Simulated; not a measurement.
# SnSe2/ZrS2: band offsets and transmission through a thin layer, part 3 of 5

Aim: the band alignment of SnSe2/ZrS2 and what a thin layer of the second crystal passes. The lead is SnSe2 1T layers and the layer set into it ZrS2 1T layers, on a common net of side 3.84 Å (+0.0 % and +4.6 % against typed lattice constants near PBE's). Layer spacings come from each crystal relaxed along the normal on that net, and the joins take the mean spacing. The first steps treat the bulk crystals alone. r2SCAN has lattice constants of its own, so the true strain differs.

r2SCAN+D3(BJ) DFT, plane waves, PAW files (the session's first sound run).

So far. Step 3 (Band edges, strain 0.0463, crystal ZrS2 1T layers): The searched edges give 1.36 eV, as on the mesh. Step 5 (Band edges, strain 0, crystal SnSe2 1T layers): The searched edges give 0.890 eV, under the 1.04 eV of the mesh, which misses an edge.

### 6. Transmission through the layer, stack SnSe2 12 / ZrS2 3, barrier thickness 5.75 Å

This step: r2SCAN DFT, plane waves, PAW files; ballistic transmission by layer matching, the first crystal as both leads.

System of this step: SnSe2 (12) / ZrS2 (3). The cell holds 15 atoms: 8 Se, 4 Sn, 2 S and 1 Zr. Cell: a = 3.840 Å, b = 3.840 Å, c = 30.505 Å, α = 90.0°, β = 90.0°, γ = 120.0°. Regions: 0: SnSe2, 12 atoms (8 Se and 4 Sn); 1: ZrS2, 3 atoms (2 S and 1 Zr). The structure's axis is c.

The layer is set into the first crystal, whose middle serves as both leads. T(E) is solved over a window about the lead's gap, at the wavevectors (0, 0) and (0, 0.4557).

Input file input.yaml:

```yaml
crystal:
  lattice:
    - [3.84, 0.0, 0.0]
    - [-1.92, 3.3255375505, 0.0]
    - [0.0, 0.0, 30.5050224862]
  atoms:
    - { symbol: Se, position: [0.3333333333, 0.6666666667, 0.0] }
    - { symbol: Sn, position: [0.0, 0.0, 0.0514093842] }
    - { symbol: Se, position: [0.6666666667, 0.3333333333, 0.1028187684] }
    - { symbol: Se, position: [0.3333333333, 0.6666666667, 0.2032077328] }
    - { symbol: Sn, position: [0.0, 0.0, 0.254617117] }
    - { symbol: Se, position: [0.6666666667, 0.3333333333, 0.3060265012] }
    - { symbol: Se, position: [0.3333333333, 0.6666666667, 0.4064154655] }
    - { symbol: Sn, position: [0.0, 0.0, 0.4578248497] }
    - { symbol: Se, position: [0.6666666667, 0.3333333333, 0.509234234] }
    - { symbol: Se, position: [0.3333333333, 0.6666666667, 0.6096231983] }
    - { symbol: Sn, position: [0.0, 0.0, 0.6610325825] }
    - { symbol: Se, position: [0.6666666667, 0.3333333333, 0.7124419667] }
    - { symbol: S, position: [0.3333333333, 0.6666666667, 0.8116497104] }
    - { symbol: Zr, position: [0.0, 0.0, 0.8562209834] }
    - { symbol: S, position: [0.6666666667, 0.3333333333, 0.9007922564] }
kpoints:
  mp_grid: { grid: [8, 8, 1] }
scf:
  occupations: { method: fermi_dirac, width: 0.02585 }
  max_iter: 120
hamiltonian:
  xc: r2scan
output:
  eigenvalues: true
  transmission:
    leads: [[4, 7]]
    kpoints: [[0.0, 0.0], [0.0, 0.4557]]
    e_range: [-1.94, 2.46]
    de: 0.06
  write_potential: true
  write_density: true
  volumetric_format: npy
```

The run is started by

```
> dft run input.yaml --threads 4 --pin off --max-ram 8192MiB --backend cpu --events-out ev --progress --plain --runs-dir out
```

Numbers of over 12 decimals in the logs are rounded to 6 here.

Log:

```text
[...]
Crystal: 15 atoms, lattice volume = 389.551 Å³
Basis set: ecut = 500 eV, 9765 PW (Γ), exchange–correlation on 120×120×900 points (64 copies of the dense FFT grid, shifted against one another)
Bands: 125, of which v1, the nominal top of the filled ones, is band 104 counted from 1 (103 counted from 0)
Symmetry: 12 space group operations
[...]
k-points: 10 of 64
[...]
SCF iter   1: F=—  HF=-73996.501086 eV  |F-HF|=—  |Δ(HF+E_count)|=         —  Δρ=6.67e-3  dr2=3.26e-1  dr2_τ=5.87e-2  ethr=1.77e-3  ⟨swp⟩=5.9  Hψ=4468  notcnv=0  defer=9
[...]
SCF iter   9: F=-73996.566990 eV  HF=-73996.566990 eV  |F-HF|=1.15e-8  |Δ(HF+E_count)|=   5.58e-8  Δρ=3.56e-6  dr2=8.83e-8  dr2_τ=4.40e-9  ethr=4.81e-11  ⟨swp⟩=7.7  Hψ=5165  notcnv=0
SCF 1 converged in 9 iterations: F = -73996.566990 eV  dr2 = 8.83e-8
[...]
transmission: 9 of 86 steps passed
transmission: 25 of 86 steps passed
[...]
transmission: 86 of 86 steps passed
SCF converged after 9 iterations
Free energy (F): -73996.566990 eV
[...]
Internal energy: -73996.566990 eV  (E = F + TS)
E sigma→0 (E₀):  -73996.566990 eV
Fermi energy:    7.736670 eV
[...]
--- Band table (eV; the first three rows and the last of 10) ---
  k-point 0: bands = [... 100 lower, 7.0526, 7.0908, 7.0908, 7.1957, 8.5606, 8.5606, 8.8190, 9.2992, ... 17 higher]
  k-point 1: bands = [... 100 lower, 7.0907, 7.1623, 7.2095, 7.2200, 8.6973, 8.9811, 9.6273, 9.7093, ... 17 higher]
  k-point 2: bands = [... 100 lower, 6.9893, 7.0621, 7.0830, 7.1624, 8.6599, 9.0824, 9.2451, 9.4679, ... 17 higher]
  k-point 9: bands = [... 100 lower, 6.4924, 6.5818, 6.7512, 6.8588, 8.9217, 9.0352, 9.1842, 9.4566, ... 17 higher]
--- Transmission ---
  basis      : 127 plane waves across, 43 finite elements along
  points     : 2, as listed
  energies   : 74 from -1.940000 to 2.440000 eV about the Fermi level, 0.060000 eV apart; the leads are filled to 0.000000 eV, and channels, transmission and decay are at -0.020000 eV
  crystal 0  : Se2Sn1, at the sites [4, 7], period 6.1989 Å, over 24.80 Å; its Hamiltonian steps by up to 11.4 meV
    offset         : up to 0.0000 Å between an atom of the period and one for which it stands
    channels       : 0.000000e0 a spin
    conductance    : none, the energies end too early or step too widely for 300 K: set another output.transmission.e_range or a lower de, or, where they end at an eighth of basis.ecutwfc, a higher one
    slowest decay  : 0.1028 /Å at (0.0000, 0.0000)
  junction   : crystal 0 to crystal 0, 10.87 to 35.17 Å
    transmission   : 0.000000e0 a spin
[...]
```

Elapsed: 15 s, on 4 threads of Intel Xeon 6975P-C (Granite Rapids), shared host; peak memory 2.5 GiB; 58 s of CPU time.

Numbers from this step:

```
free energy                                     : -73996.5670 eV
Fermi energy                                    : 7.737 eV
potential step in the lower lead                : 11.4 meV
slowest decay in the lead, at its filling level : 0.1028 Å⁻¹
```

One spin. Transmission, mean over the listed wavevectors against energy, zero at the Fermi level:

```csv
energy (eV),"transmission, mean over the listed wavevectors"
-1.94,0.488
-1.76,0.478
-1.52,0.471
-1.34,0.510
-1.10,0.893
-0.92,0.445
-0.68,0.449
-0.50,0
-0.26,0
-0.08,0
-0.02,0
0.16,0
0.34,0
0.58,0.493
0.76,0.485
0.82,0.499
1.00,0.0235
1.18,0.0593
1.42,0.0800
1.60,0.0866
1.84,0.0951
2.02,0.129
2.14,0.364
2.26,0.0102
2.44,0
```

Lower lead, k parallel (0, 0); values up to 1.5 1/Å, a degenerate pair printed once or twice; energies at which all values exceed this have no row. The Im kz of the slowest decaying states by energy, zero at the Fermi level:

```csv
energy (eV),decay 1 (Å⁻¹),decay 2 (Å⁻¹),decay 3 (Å⁻¹),decay 4 (Å⁻¹)
-1.820,0.940,1.24,-,-
-1.580,0.695,1.04,1.22,-
-1.400,0.520,1.07,1.20,-
-1.220,0.237,1.08,1.18,-
-0.980,0.180,1.09,1.15,1.49
-0.800,0.0307,1.10,1.13,1.46
-0.620,0.101,1.10,1.11,1.44
-0.380,0.0615,0.378,1.09,1.10
-0.200,0.0886,0.457,1.07,1.09
-0.020,0.103,0.508,1.04,1.09
0.220,0.110,0.554,1.01,1.08
0.400,0.107,0.577,0.992,1.08
0.580,0.0964,0.593,0.968,1.07
0.820,0.0609,0.608,0.936,1.06
1.000,0.614,0.911,1.06,1.23
1.180,0.618,0.884,1.05,1.20
1.420,0.618,0.847,1.04,1.17
1.600,0.615,0.817,1.03,1.15
1.780,0.611,0.786,1.02,1.12
2.020,0.601,0.740,1.01,1.09
2.200,0.591,0.702,0.995,1.06
2.380,0.0849,0.579,0.659,0.984
```

Lower lead, k parallel (0, 0). Re kz of states that move upwards against energy, zero at the Fermi level:

```csv
energy (eV),channel 1 (Å⁻¹),channel 2 (Å⁻¹),channel 3 (Å⁻¹)
-1.820,-0.288,-,-
-1.580,-0.245,-,-
-1.400,-0.214,-,-
-1.220,-0.183,-,-
-0.980,-0.140,-,-
-0.800,-0.104,-,-
-0.620,-0.0609,-,-
-0.380,-,-,-
-0.200,-,-,-
-0.020,-,-,-
0.220,-,-,-
0.400,-,-,-
0.580,-,-,-
0.820,-,-,-
1.000,0.0530,-,-
1.180,0.108,-,-
1.420,0.167,-,-
1.600,0.211,-,-
1.780,0.257,-,-
2.020,0.329,-,-
2.200,0.402,-,-
2.380,-,-,-
```

Lower lead, k parallel (0, 0.4557); values up to 1.5 1/Å, a degenerate pair printed once or twice; energies at which all values exceed this have no row. The Im kz of the slowest decaying states by energy, zero at the Fermi level:

```csv
energy (eV),decay 1 (Å⁻¹),decay 2 (Å⁻¹),decay 3 (Å⁻¹),decay 4 (Å⁻¹)
-1.94,0.134,0.179,0.323,1.07
-1.76,0.126,0.137,0.306,1.06
-1.58,0.126,0.277,1.04,-
-1.40,0.0875,0.229,1.02,-
-1.22,0.103,0.141,0.998,-
-1.04,0.0499,0.149,0.979,-
-0.86,0.122,0.172,0.960,-
-0.74,0.145,0.180,0.947,-
-0.56,0.167,0.187,0.198,0.927
-0.38,0.179,0.187,0.269,0.907
-0.20,0.181,0.184,0.315,0.887
-0.02,0.169,0.183,0.349,0.866
0.16,0.146,0.175,0.375,0.845
0.34,0.104,0.158,0.395,0.824
0.52,0.119,0.411,0.802,-
0.70,0.0993,0.424,0.781,-
0.88,0.159,0.435,0.758,-
1.06,0.101,0.187,0.442,0.735
1.24,0.165,0.205,0.448,0.711
1.36,0.191,0.214,0.451,0.695
1.54,0.221,0.224,0.454,0.670
1.72,0.230,0.244,0.456,0.645
1.90,0.235,0.261,0.456,0.618
2.08,0.237,0.275,0.455,0.590
2.26,0.237,0.285,0.452,0.560
2.44,0.236,0.294,0.449,0.529
```

At the listed wavevectors the lead's channels close after -0.56 eV and open again at +0.52 eV (grid energies). At +0.72 eV, 0.2 eV over the upper of these grid energies, the mean transmission is 0.48, and at -0.76 eV it is 0.45. In the worse lead the potential repeats within 11 meV, which the program lets pass.

### 7. T(E) of the stack, stack SnSe2 12 / ZrS2 6, barrier thickness 11.46 Å

System of this step: SnSe2 (12) / ZrS2 (6). The cell holds 18 atoms: 8 Se, 4 Sn, 4 S and 2 Zr. Its edges and angles: a = 3.840 Å, b = 3.840 Å, c = 36.215 Å, α = 90.0°, β = 90.0°, γ = 120.0°. Regions: 0: SnSe2, 12 atoms (8 Se and 4 Sn); 1: ZrS2, 6 atoms (4 S and 2 Zr). The structure's axis is c.

A thicker layer on the same net, with the same lead.

Input file input.yaml:

```yaml
crystal:
  lattice:
    - [3.84, 0.0, 0.0]
    - [-1.92, 3.3255375505, 0.0]
    - [0.0, 0.0, 36.214619142]
  atoms:
    - { symbol: Se, position: [0.3333333333, 0.6666666667, 0.0] }
    - { symbol: Sn, position: [0.0, 0.0, 0.043304181] }
    - { symbol: Se, position: [0.6666666667, 0.3333333333, 0.0866083619] }
    - { symbol: Se, position: [0.3333333333, 0.6666666667, 0.1711700027] }
    - { symbol: Sn, position: [0.0, 0.0, 0.2144741837] }
    - { symbol: Se, position: [0.6666666667, 0.3333333333, 0.2577783647] }
    - { symbol: Se, position: [0.3333333333, 0.6666666667, 0.3423400055] }
    - { symbol: Sn, position: [0.0, 0.0, 0.3856441864] }
    - { symbol: Se, position: [0.6666666667, 0.3333333333, 0.4289483674] }
    - { symbol: Se, position: [0.3333333333, 0.6666666667, 0.5135100082] }
    - { symbol: Sn, position: [0.0, 0.0, 0.5568141892] }
    - { symbol: Se, position: [0.6666666667, 0.3333333333, 0.6001183701] }
    - { symbol: S, position: [0.3333333333, 0.6666666667, 0.6836850215] }
    - { symbol: Zr, position: [0.0, 0.0, 0.7212291878] }
    - { symbol: S, position: [0.6666666667, 0.3333333333, 0.7587733541] }
    - { symbol: S, position: [0.3333333333, 0.6666666667, 0.841345016] }
    - { symbol: Zr, position: [0.0, 0.0, 0.8788891823] }
    - { symbol: S, position: [0.6666666667, 0.3333333333, 0.9164333487] }
kpoints:
  mp_grid: { grid: [8, 8, 1] }
scf:
  occupations: { method: fermi_dirac, width: 0.02585 }
  max_iter: 120
hamiltonian:
  xc: r2scan
output:
  eigenvalues: true
  dos: { projected: true, e_range: [-5, 7], de: 0.05 }
  transmission:
    leads: [[4, 7]]
    kpoints: [[0.0, 0.0], [0.0, 0.4557]]
    e_range: [-1.94, 2.46]
    de: 0.06
  write_potential: true
  write_density: true
  volumetric_format: npy
  elf: true
checkpoint:
  write: b6.run
  compress: false
  write_wavefunctions: false
```

Log:

```text
[...]
Crystal: 18 atoms, lattice volume = 462.463 Å³
Basis set: ecut = 500 eV, 11611 PW (Γ), exchange–correlation on 120×120×1080 points (64 copies of the dense FFT grid, shifted against one another)
Bands: 140, of which v1, the nominal top of the filled ones, is band 116 counted from 1 (115 counted from 0)
Symmetry: 12 space group operations
[...]
k-points: 10 of 64
[...]
SCF iter   1: F=—  HF=-80008.418148 eV  |F-HF|=—  |Δ(HF+E_count)|=         —  Δρ=6.80e-3  dr2=4.22e-1  dr2_τ=9.02e-2  ethr=1.77e-3  ⟨swp⟩=5.8  Hψ=4994  notcnv=0  defer=20
[...]
SCF iter  10: F=-80008.495953 eV  HF=-80008.495953 eV  |F-HF|=6.11e-10  |Δ(HF+E_count)|=   1.95e-8  Δρ=1.29e-6  dr2=1.24e-8  dr2_τ=4.75e-10  ethr=4.31e-11  ⟨swp⟩=8.6  Hψ=4550  notcnv=0
SCF 1 converged in 10 iterations: F = -80008.495953 eV  dr2 = 1.24e-8
[...]
transmission: 17 of 104 steps passed
transmission: 25 of 104 steps passed
[...]
transmission: 104 of 104 steps passed
SCF converged after 10 iterations
Free energy (F): -80008.495953 eV
[...]
Internal energy: -80008.495953 eV  (E = F + TS)
E sigma→0 (E₀):  -80008.495953 eV
Fermi energy:    7.628302 eV
[...]
--- Band table (eV; the first three rows and the last of 10) ---
  k-point 0: bands = [... 112 lower, 6.9329, 6.9686, 6.9686, 7.0574, 8.4267, 8.4267, 8.4500, 8.4500, ... 20 higher]
  k-point 1: bands = [... 112 lower, 6.9715, 7.0388, 7.0832, 7.0886, 8.5478, 8.6039, 8.8478, 8.8713, ... 20 higher]
  k-point 2: bands = [... 112 lower, 6.8652, 6.9414, 6.9639, 7.0399, 8.5119, 8.5674, 8.9585, 9.1310, ... 20 higher]
  k-point 9: bands = [... 112 lower, 6.3661, 6.4658, 6.6284, 6.7377, 8.8056, 8.8835, 8.8909, 9.0829, ... 20 higher]
--- Transmission ---
  basis      : 127 plane waves across, 52 finite elements along
  points     : 2, as listed
[...]
channels       : 0.000000e0 a spin
[...]
slowest decay  : 0.1035 /Å at (0.0000, 0.0000)
  junction   : crystal 0 to crystal 0, 10.87 to 40.88 Å
    transmission   : 0.000000e0 a spin
[...]
```

It took 21 s on 4 threads; peak memory 3.1 GiB; 79 s of CPU time.

Numbers from this step:

```
free energy                      : -80008.4960 eV
Fermi energy                     : 7.628 eV
potential step in the lower lead : 11.6 meV
```

One spin. Table of transmission, mean over the listed wavevectors by energy, zero at the Fermi level:

```csv
energy (eV),"transmission, mean over the listed wavevectors"
-1.94,0.484
-1.82,0.485
-1.70,0.490
-1.58,0.499
-1.46,0.506
-1.34,0.507
-1.28,0.587
-1.22,0.582
-1.10,0.488
-0.98,0.422
-0.86,0.380
-0.74,0.334
-0.62,0.266
-0.50,0
-0.38,0
-0.26,0
-0.14,0
-0.02,0
0.10,0
0.22,0
0.28,0
0.40,0
0.52,0.0166
0.64,0.0225
0.76,0.0231
0.88,0.00187
1.00,0.00117
1.12,0.00235
1.24,0.00316
1.36,0.00377
1.48,0.00433
1.60,0.00498
1.72,0.00603
1.84,0.00833
1.96,0.0166
2.08,0.142
2.14,0.500
2.20,0.00133
2.32,0
2.44,0
```

Projected DOS an atom over height of the atomic layer and energy from the Fermi level. Layers: Se Sn Se Se Sn Se Se Sn Se Se Sn Se S Zr S S Zr S; projections on atoms miss part of the total, and the computed bands can run out at the top of the range; a column is the mean of 2 neighbouring layers, the last of those left over.

Values in states/eV, 22 rows by 9 columns, each cell a mean:
```
0.88 0.37 1.00 1.00 0.37 0.88 0.99 0.50 0.99
0.40 0.17 0.42 0.42 0.17 0.40 1.34 0.66 1.34
0.19 0.06 0.16 0.16 0.06 0.19 0.42 0.19 0.42
0.03 0.01 0.03 0.03 0.01 0.03 0.00 0.00 0.00
0.00 0.00 0.00 0.00 0.00 0.00 0.03 0.01 0.03
0.05 0.05 0.07 0.07 0.05 0.05 2.82 0.42 2.82
0.51 0.45 0.52 0.52 0.45 0.51 0.78 0.16 0.78
0.60 0.53 0.57 0.57 0.53 0.60 0.87 0.15 0.87
0.29 0.26 0.29 0.29 0.26 0.29 1.50 0.24 1.50
0.05 0.04 0.04 0.04 0.04 0.05 0.07 0.02 0.07
0.00 0.00 0.00 0.00 0.00 0.00 0.00 0.00 0.00
0.04 0.10 0.06 0.06 0.10 0.04 0.01 0.01 0.01
0.84 1.75 0.92 0.92 1.75 0.84 0.11 0.18 0.11
1.01 1.66 0.84 0.84 1.66 1.01 0.31 0.50 0.31
0.63 1.02 0.65 0.65 1.02 0.63 0.57 1.03 0.57
0.40 0.59 0.41 0.41 0.59 0.40 0.74 1.28 0.74
0.61 0.81 0.61 0.61 0.81 0.61 0.89 1.46 0.89
0.74 0.94 0.74 0.74 0.94 0.74 0.99 1.27 0.99
0.67 0.87 0.72 0.72 0.87 0.67 1.07 1.12 1.07
0.39 0.49 0.43 0.43 0.49 0.39 1.42 1.46 1.42
0.46 0.46 0.46 0.46 0.46 0.46 1.10 1.26 1.10
0.58 0.55 0.52 0.52 0.55 0.58 0.75 0.91 0.75
```
Columns: height of the atomic layer (Å) from 0.78 to 32.5 (not evenly spaced); rows upwards: energy from the Fermi level (eV) from -4.97 to 4.72.

Valence density in the ca plane at fractional y = 0.000, with atoms of Sn and Zr within 0.2 Å of it. It is the smooth field of the valence electrons, not physical close to the nuclei.

Ten steps, logarithmic in the rise over the least value, from '0' (0 e/Å³) to '9' (13 e/Å³), each cell a mean:
```
00001369974100000000136777520000000014677631
00011246642110000000124565311000000112566421
00112222222211000001122232221100001112233221
01122211112221100011222111222100001222111222
01222211112222100012222111222210011222111222
01222211112222100012222111222110001222111222
01122222222221100011222222222100001122222222
00011234432111000001123444211000000112344321
00011357863110000000125776410000000013677531
00001379974100000000136777520000000014777641
```
Columns run along c (16.0 Å, from fractional 0.48 to 0.92 of the cell), rows up along a (3.8 Å). Atoms in or near the plane, at fractional coordinates: Sn at (0.56, 0.00), Zr at (0.72, 0.00), Zr at (0.88, 0.00).

ELF in the ca plane at fractional y = 0.000, with atoms of Sn and Zr within 0.2 Å of it. It is the smooth field of the valence electrons, not physical close to the nuclei.

Ten even steps from '0' (0.00) to '9' (0.72), each cell a mean:
```
23310023210000000233100232100000001331002321
34332233421000012343322334310000123433223343
76533346775300256775333467763001467753334677
98642368999510489987423589996103799874235899
98631268999710599997312589997204999974125899
98632368999610499997422589997203899974225899
88643357887410378886433578875102688864335788
55433335543100134554333345532000245543333455
23320133310000001233201333100000012332012332
23300023210000000133000232100000001231001321
```
Columns run along c (16.0 Å, from fractional 0.00 to 0.44 of the cell), rows up along a (3.8 Å). Atoms in or near the plane, at fractional coordinates: Sn at (0.04, 0.00), Sn at (0.21, 0.00), Sn at (0.39, 0.00).

Electrostatic potential energy in the ca plane at fractional y = 0.000, with atoms of Sn and Zr within 0.2 Å of it. With pseudopotentials it is smooth inside the atoms' cores, unlike the true potential.

Ten even steps from '0' (-52 eV) to '9' (13 eV), each cell a mean:
```
99998679986899999999872000479999999985000168
99999867767999999999986324789999999987422579
99999987788999999999988777899999999998777889
99999999999999999999999989999999999999989999
99988999999889999999999999999999999999999999
99999999999989999999999999999999999999999999
99999988889999999999998888899999999999888899
99999876678999999999987556889999999998655789
99999768977899999999874001589999999986200378
99998689986899999999862000479999999985000168
```
Columns run along c (16.0 Å, from fractional 0.48 to 0.92 of the cell; values clipped at the 3rd and 97th percentile), rows up along a (3.8 Å). Atoms in or near the plane, at fractional coordinates: Sn at (0.56, 0.00), Zr at (0.72, 0.00), Zr at (0.88, 0.00).

At the listed wavevectors the lead's channels close after -0.56 eV and open again at +0.46 eV (grid energies). At +0.66 eV, 0.2 eV over the upper of these grid energies, the mean transmission is 0.024, and at -0.76 eV it is 0.34. In the worse lead the potential repeats within 12 meV, which the program lets pass.

### 8. Band offsets

This step: Band offsets by the line-up of averaged potentials, r2SCAN DFT, plane waves, PAW files.

The middles of both crystals in the thickest stack are taken as bulk-like. The averaged potential there ties each bulk run's band edges to one scale.

Input file align.yaml:

```yaml
offset:
  left: { bulk: { run: SnSe2.run }, window: [6.703, 14.957], period: 6.1989 }
  right: { bulk: { run: ZrS2.run }, window: [26.205, 31.914], period: 5.7096 }
  interface: { run: b6.run, axis: 3 }
```

The run is started by

```
> dft align-bands align.yaml -- --threads 4 --pin off
```

Log:

```text
valence offset -0.236 eV, conduction offset +0.238 eV (right less left)
  left: levels by r2scan on the potential of r2scan; from 6.70 to 14.96 Å its average varies by 0.0002 eV and climbs by +0.0000; the bulk's density to 0.00 %
  right: levels by r2scan on the potential of r2scan; from 26.20 to 31.91 Å its average varies by 0.0099 eV and climbs by -0.0024; the bulk's density to 0.00 %
  line-up -2.5504 eV
```

Wall time 4.8 s (4 threads).

This step gave:

| Quantity | Value |
| --- | --- |
| valence-band offset | -0.2362 eV |
| conduction-band offset | 0.2383 eV |
| line-up of the mean potentials | -2.550 eV |
| climb of the potential across the left window | 3.18e-6 eV |
| climb of the potential across the right window | -0.002353 eV |

The valence offset is -0.24 eV. Inside the windows the averaged potential varies by 0.0099 eV at most, within the program's limit of 0.03 eV. By hand: the valence edge lies +0.413 eV from the mean potential in the first crystal and +2.727 eV in the second, and the means differ by -2.550 eV across the join, so the offset is (+2.727) − (+0.413) + (-2.550) = -0.236 eV.

### 9. The alignment as a diagram

This step: Band alignment, r2SCAN DFT, plane waves, PAW files.

No new run: the edges on one scale.

Band alignment, in eV, zero at the valence edge of the left side:

```csv
,conduction bottom,valence top
SnSe2 (r2SCAN),0.89,0.00
ZrS2 (r2SCAN),1.13,-0.24
```

(Part 3 of 5 ends here.)

[Logs are printed without paths, hosts, clocks, repeated set-up lines and the standing remarks that a program may print on its own settings, such as how far it seeks lower states.]

[Hosts, paths, dates, database ids (printed as entryN), source tags and the programs' standing remarks are cut or masked in the printed files.]
